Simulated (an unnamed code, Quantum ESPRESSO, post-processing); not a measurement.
# Thickness dependence of 1T-SiS2, part 2 of 2

What does each added layer of 1T-SiS2 bring in screening, and what does it do to the gap?

Quantum ESPRESSO 7.5; plane-wave DFT, RPBE, GBRV ultrasoft pseudopotentials made under PBE; geometry by the unnamed code with PAW datasets.

So far. Step 13 (Electrostatic potential, 2 layers): The slope in the vacuum is 0.100 eV/Å for an applied 0.10 V/Å, as it should be. Step 14 (Bands along a path, 2 layers: no field): Along this path the valence top lies between Γ and M and the conduction bottom at M.

### Step 15. Polarisability from the dipole between 0 and 0.1 V/A, 2 layers

Numbers from this step:

```
change of slope in the vacuum : 0.09999 eV/Å
polarisability a cell         : 6.770 Å³
sheet polarisability 4πα/A    : 9.186 Å
```

The change of the potential energy, second field less first by z:

z (Å), change of the potential energy, second field less first (eV) and a bar from the least value:
```
        0     -0.366 ######
        1     -0.634 
        2     -0.534 ##
        3     -0.434 #####
        4     -0.334 #######
        5     -0.234 #########
        6     -0.141 ############
        7     -0.079 #############
        8     -0.066 #############
        9     -0.059 #############
       10     -0.051 ##############
       11     -0.041 ##############
       12      0.003 ###############
       13      0.043 ################
       14      0.051 ################
       15      0.062 ################
       16      0.067 ################
       17      0.085 #################
       18      0.153 ##################
       19      0.248 #####################
       20      0.348 #######################
       21      0.448 #########################
       22      0.548 ############################
       23      0.648 ##############################
```

### Step 16. Geometry from the unnamed code, 3 layers

Level of this step: plane-wave DFT, PBE-D3(BJ), unnamed-code PAW (unnamed code).

System of this step: 1T-SiS2, 3 layers, AA stacking. The cell holds 9 atoms: 6 S and 3 Si. Cell: a = 3.300 Å, b = 3.300 Å, c = 28.967 Å, α = 90.0°, β = 90.0°, γ = 120.0°. It derives from SiS2. Vacuum lies along c.

Contents of input.yaml:

```yaml
crystal:
  lattice:
    - [3.3, 0.0, 0.0]
    - [-1.65, 2.8578838325, 0.0]
    - [0.0, 0.0, 28.966563146]
  atoms:
    - { symbol: S, position: [0.6666666667, 0.3333333333, 0.2934417852] }
    - { symbol: Si, position: [0.0, 0.0, 0.3243197042] }
    - { symbol: S, position: [0.3333333333, 0.6666666667, 0.3551976232] }
    - { symbol: S, position: [0.6666666667, 0.3333333333, 0.469122081] }
    - { symbol: Si, position: [0.0, 0.0, 0.5] }
    - { symbol: S, position: [0.3333333333, 0.6666666667, 0.530877919] }
    - { symbol: S, position: [0.6666666667, 0.3333333333, 0.6448023768] }
    - { symbol: Si, position: [0.0, 0.0, 0.6756802958] }
    - { symbol: S, position: [0.3333333333, 0.6666666667, 0.7065582148] }
kpoints:
  mp_grid: { grid: [12, 12, 1] }
hamiltonian:
  xc: pbe
  dispersion: d3bj
scf:
  occupations: { method: fermi_dirac, width: 0.05 }
  convergence: { dr2_threshold: 1.0e-08 }
efield:
  axis: 3
  dipole_correction: true
  ramp_position: 0.97
  ramp_width: 0.04
relax:
  f_tol: 0.01
  cell: { fix: [c, alpha, beta] }
output:
  write_potential: true
  write_density: true
  volumetric_format: npy
```

Started as:

```bash
dft run input.yaml --threads 4 --pin off --max-ram 8192MiB --backend cpu --events-out ev --progress --plain --runs-dir out
```

Run time: 40 s. Hardware: 4 threads of Arm Neoverse V2, shared host; peak memory 0.59 GiB.

The steps of the relaxation:

```tsv
step	energy less that of the first step (eV)	largest force component (eV/Å)	pressure (GPa)	volume (Å³)
1	0.0000	6.3512	21.41	273.18
2	-6.0737	3.3322	7.73	280.63
3	-8.1249	0.7949	2.18	272.14
4	-8.3071	0.1686	0.82	269.48
5	-8.4062	0.0902	0.29	270.31
6	-8.4518	0.0649	0.10	268.19
7	-8.4589	0.0206	0.05	268.27
8	-8.4601	0.0043	0.01	268.16
9	-8.4602	0.0013	0.00	268.15
10*	-8.4599	0.0013	-0.01	268.15
```

Relaxation steps marked * repeat the geometry before them on a plane-wave basis chosen anew for their cell, so energy and pressure can jump there.

Forces are held to the 6 operations that the run works with; a distortion that breaks them can't arise in this run.

```tsv
cell as run	before	after	change
a (Å)	3.300	3.269	-0.9 %
b (Å)	3.300	3.269	-0.9 %
```

The atoms that moved most (Å, along periodic axes as changes of fractional coordinates times the final cell, across vacuum about the mean position):

```tsv
atom	dx	dy	dz	length
S1	0.000	0.000	-1.104	1.104
S9	0.000	0.000	1.104	1.104
Si2	0.000	0.000	-0.673	0.673
Si8	0.000	0.000	0.673	0.673
S6	0.000	0.000	0.429	0.429
S4	0.000	0.000	-0.428	0.428
S3	0.000	0.000	-0.244	0.244
S7	0.000	0.000	0.244	0.244
```

Numbers from this step:

| Property | Result |
| --- | --- |
| free energy | -7327.4852 eV |
| Fermi energy | 1.964 eV |
| gap by band count | 1.368 eV |
| dipole along the normal | -9.11e-6 e·Å |
| vacuum level at the upper face over a Fermi level inside the gap | 5.679 eV |
| vacuum level at the lower face over a Fermi level inside the gap | 5.679 eV |

### Step 17. SCF with pw.x, 3 layers: no field

Level of this step: plane-wave DFT, RPBE, GBRV ultrasoft pseudopotentials made under PBE (Quantum ESPRESSO 7.5). input_dft overrides the functional of the files.

Contents of n3.f0.in:

```
&control
  prefix = 'n3.f0'
  outdir = './out'
  pseudo_dir = './pseudo'
  calculation = 'scf'
  tprnfor = .true.
  tefield = .true.
  dipfield = .true.
/
&system
  ibrav = 0
  nat = 9
  ntyp = 2
  ecutwfc = 40
  ecutrho = 200
  input_dft = 'rpbe'
  occupations = 'smearing'
  smearing = 'fd'
  degauss = 0.004
  edir = 3
  emaxpos = 0.97
  eopreg = 0.04
  eamp = 0.0
  nbnd = 28
/
&electrons
  conv_thr = 1e-09
  mixing_beta = 0.4
  electron_maxstep = 120
  mixing_mode = 'plain'
/
ATOMIC_SPECIES
  S   32.0600  s_pbe_v1.4.uspp.F.UPF
  Si  28.0850  si_pbe_v1.uspp.F.UPF
CELL_PARAMETERS angstrom
  3.26947207977133 -0.00000000000000 0.00000000000000
  -1.63473603988567 2.83144587804592 -0.00000000000000
  0.00000000000000 -0.00000000000000 28.96656314600000
ATOMIC_POSITIONS crystal
  S   0.666666666667 0.333333333333 0.255333659972
  Si  -0.000000000000 -0.000000000000 0.301088355796
  S   0.333333333333 0.666666666667 0.346770447002
  S   0.666666666667 0.333333333333 0.454335280470
  Si  0.000000000000 0.000000000000 0.500006028480
  S   0.333333333333 0.666666666667 0.545676820956
  S   0.666666666667 0.333333333333 0.653223404258
  Si  0.000000000000 0.000000000000 0.698905643842
  S   0.333333333333 0.666666666667 0.744660359223
K_POINTS automatic
  12 12 1 0 0 0
```

Started as:

```bash
OMP_NUM_THREADS=1 mpirun -n 4 pw.x -nk 4 -in n3.f0.in > n3.f0.out
```

This step gave:

* free energy: -2366.1384 eV
* Fermi energy: 2.051 eV
* dipole along the normal: 0 e·Å
* valence top, on the run's zero: 1.308 eV
* conduction bottom, on the run's zero: 2.750 eV
* gap by band count: 1.442 eV

### Step 18. Potential by pp.x, 3 layers

Contents of n3.f0.pot.in:

```
&inputpp
  prefix = 'n3.f0'
  outdir = './out'
  filplot = 'n3.f0.pot.dat'
  plot_num = 11
/
```

Started as:

```bash
OMP_NUM_THREADS=1 mpirun -n 4 pp.x -in n3.f0.pot.in > n3.f0.pot.out
```

Read from the output:

| Item | Value |
| --- | --- |
| slope of the potential above | 3.00e-5 eV/Å |
| upper vacuum line continued to the top atoms, over the valence top | 6.320 eV |
| slope of the potential below | -3.09e-5 eV/Å |
| lower vacuum line continued to the bottom atoms, over the valence top | 6.320 eV |
| vacuum level at the upper face over the valence top of the mesh | 6.320 eV |
| vacuum level at the lower face over the valence top of the mesh | 6.320 eV |

### Step 19. SCF with pw.x, 3 layers: field 0.1 V/Å

n3.f1.in is the input of step 17 with these lines changed:

```diff
@@ -1,3 +1,3 @@
 &control
-  prefix = 'n3.f0'
+  prefix = 'n3.f1'
   outdir = './out'
@@ -22,3 +22,3 @@
   eopreg = 0.04
-  eamp = 0.0
+  eamp = 0.00194469
   nbnd = 28
@@ -30,2 +30,3 @@
   mixing_mode = 'plain'
+  startingpot = 'file'
 /
```

Started as:

```bash
cp -r out/n3.f0.save out/n3.f1.save
OMP_NUM_THREADS=1 mpirun -n 4 pw.x -nk 4 -in n3.f1.in > n3.f1.out
```

Read from the output:

| Property | Result |
| --- | --- |
| free energy | -2366.1419 eV |
| Fermi energy | 2.067 eV |
| dipole along the normal | 0.07056 e·Å |
| valence top, on the run's zero | 1.413 eV |
| conduction bottom, on the run's zero | 2.664 eV |
| gap by band count | 1.251 eV |

### Step 20. Electrostatic potential, 3 layers

Contents of n3.f1.pot.in:

```
&inputpp
  prefix = 'n3.f1'
  outdir = './out'
  filplot = 'n3.f1.pot.dat'
  plot_num = 11
/
```

Started as:

```bash
OMP_NUM_THREADS=1 mpirun -n 4 pp.x -in n3.f1.pot.in > n3.f1.pot.out
```

Numbers from this step:

* slope of the potential above: 0.1000 eV/Å
* upper vacuum line continued to the top atoms, over the valence top: 6.249 eV
* slope of the potential below: 0.09996 eV/Å
* lower vacuum line continued to the bottom atoms, over the valence top: 6.210 eV

The slope in the vacuum is 0.100 eV/Å for an applied 0.10 V/Å, as it should be.

### Step 21. Bands along a path, 3 layers: no field

n3.f0.bands.in is the input of step 19 with these lines changed:

```diff
@@ -1,7 +1,6 @@
 &control
-  prefix = 'n3.f1'
+  prefix = 'n3.f0.bands'
   outdir = './out'
   pseudo_dir = './pseudo'
-  calculation = 'scf'
-  tprnfor = .true.
+  calculation = 'bands'
   tefield = .true.
@@ -22,3 +21,3 @@
   eopreg = 0.04
-  eamp = 0.00194469
+  eamp = 0.0
   nbnd = 28
@@ -26,7 +25,6 @@
 &electrons
-  conv_thr = 1e-09
+  conv_thr = 1e-07
   mixing_beta = 0.4
   electron_maxstep = 120
-  mixing_mode = 'plain'
-  startingpot = 'file'
+  mixing_mode = 'local-TF'
 /
@@ -49,3 +47,7 @@
   S   0.333333333333 0.666666666667 0.744660359223
-K_POINTS automatic
-  12 12 1 0 0 0
+K_POINTS crystal_b
+4
+  0.0000000000 0.0000000000 0.0000000000 12
+  0.5000000000 0.0000000000 0.0000000000 12
+  0.3333333333 0.3333333333 0.0000000000 12
+  0.0000000000 0.0000000000 0.0000000000 1
```

Started as:

```bash
cp -r out/n3.f0.save out/n3.f0.bands.save
cp out/n3.f0.xml out/n3.f0.bands.xml
OMP_NUM_THREADS=1 mpirun -n 4 pw.x -nk 4 -in n3.f0.bands.in > n3.f0.bands.out
```

Numbers from this step:

| Item | Value |
| --- | --- |
| dipole along the normal | 0 e·Å |
| valence top, on the run's zero | 1.317 eV |
| conduction bottom, on the run's zero | 2.750 eV |
| gap by band count | 1.433 eV |

Band numbers count within the set of bands kept for display. The electronic bands at the labelled points (eV, zero at the highest filled level of the SCF mesh; v1 is the highest filled band, c1 the lowest empty one):

```tsv
point	v4	v3	v2	v1	c1	c2	c3	c4
Γ	-0.37	-0.37	-0.37	-0.37	4.01	4.19	4.37	4.66
halfway	-0.44	-0.27	-0.20	-0.16	2.78	2.90	3.01	5.51
M	-1.12	-0.73	-0.65	-0.59	1.44	1.45	1.50	4.97
halfway	-1.15	-1.14	-0.91	-0.78	2.71	2.79	2.86	5.69
K	-1.15	-1.15	-0.86	-0.86	2.76	3.13	3.53	6.03
halfway	-1.37	-0.84	-0.50	-0.25	3.70	3.74	3.74	5.66
Γ	-0.37	-0.37	-0.37	-0.37	4.01	4.19	4.37	4.66
```

Along this path the valence top lies between Γ and M and the conduction bottom at M.

### Step 22. Polarisability from the dipole between 0 and 0.1 V/A, 3 layers

Numbers from this step:

* polarisability a cell: 10.16 Å³
* sheet polarisability 4πα/A: 13.79 Å

The change of the potential energy, second field less first by z:

```tsv
z (Å)	change of the potential energy, second field less first (eV)
0	-0.378
1	-0.658
2	-0.558
3	-0.458
4	-0.358
5	-0.260
6	-0.172
7	-0.129
8	-0.123
9	-0.111
10	-0.108
11	-0.0881
12	-0.0367
13	-0.00976
14	-0.00629
15	0.00644
16	0.0101
17	0.0385
18	0.0894
19	0.108
20	0.112
21	0.123
22	0.131
23	0.176
24	0.265
25	0.363
26	0.463
27	0.563
28	0.663
```

### Step 23. The series side by side

All levels:

```tsv
level	sheet polarisability (Å)	gap without a field (eV)	vacuum over the valence top of the mesh (eV)
1 layer	4.566	1.469	6.418
2 layers	9.186	1.436	6.325
3 layers	13.79	1.433	6.32
```

### Step 24. Worked from the printed numbers

From 2 to 3 layers, over the growth of the distance between the outermost mean planes: (13.793 − 9.186) Å / 5.754 Å = 0.801 = 1 − 1/ε, so ε = 5.0.

### Step 25. Outcome

```yaml
4pi_alpha_a_of_1_layer: 4.57 Å
gap_along_the_path_1_layer: 1.47 eV
kohn_sham_ionisation_potential_1_layer: 6.41 eV
4pi_alpha_a_of_2_layers: 9.19 Å
gap_along_the_path_2_layers: 1.44 eV
kohn_sham_ionisation_potential_2_layers: 6.31 eV
4pi_alpha_a_of_3_layers: 13.79 Å
gap_along_the_path_3_layers: 1.43 eV
kohn_sham_ionisation_potential_3_layers: 6.31 eV
```

What this shows: The sheet polarisability 4πα/A grows as 4.57, 9.19 and 13.79 Å for 1, 2 and 3 layers (RPBE, GBRV ultrasoft (made under PBE)). The last layer adds 5.75 Å between the outermost mean planes and 4.61 Å of 4πα/A; 1 − 1/ε = 0.801 gives ε = 5.0 along the normal for the stacked crystal at this spacing. The gap runs 1.47, 1.44 and 1.43 eV, so the layers couple weakly at the band edges. The single layer was relaxed under plain PBE (a = 3.300 Å), the stacks with a dispersion correction (a = 3.270 Å for two layers), so the first step mixes stacking with a strain of -0.9 %. The nearest atoms of neighbouring layers lie 3.64 Å apart. With 1 − 1/ε so near one, ε is touchy: 0.1 Å more spacing would give ε = 4.7. One stacking was chosen. The ions are clamped in the field. Semilocal gaps are too small and shrink less with thickness than quasiparticle gaps, which also feel the screening by neighbours.

[Logs are printed without paths, hosts, clocks, repeated set-up lines and the standing remarks that a program may print on its own settings, such as how far it seeks lower states.]

[Hosts, paths, dates, database ids (printed as entryN), source tags and the programs' standing remarks are cut or masked in the printed files.]

[Maps of the electrostatic potential energy from the unnamed code leave out the sawtooth potential of an applied field or a dipole correction, so their vacuum need not be flat; planar profiles and work functions include it.]
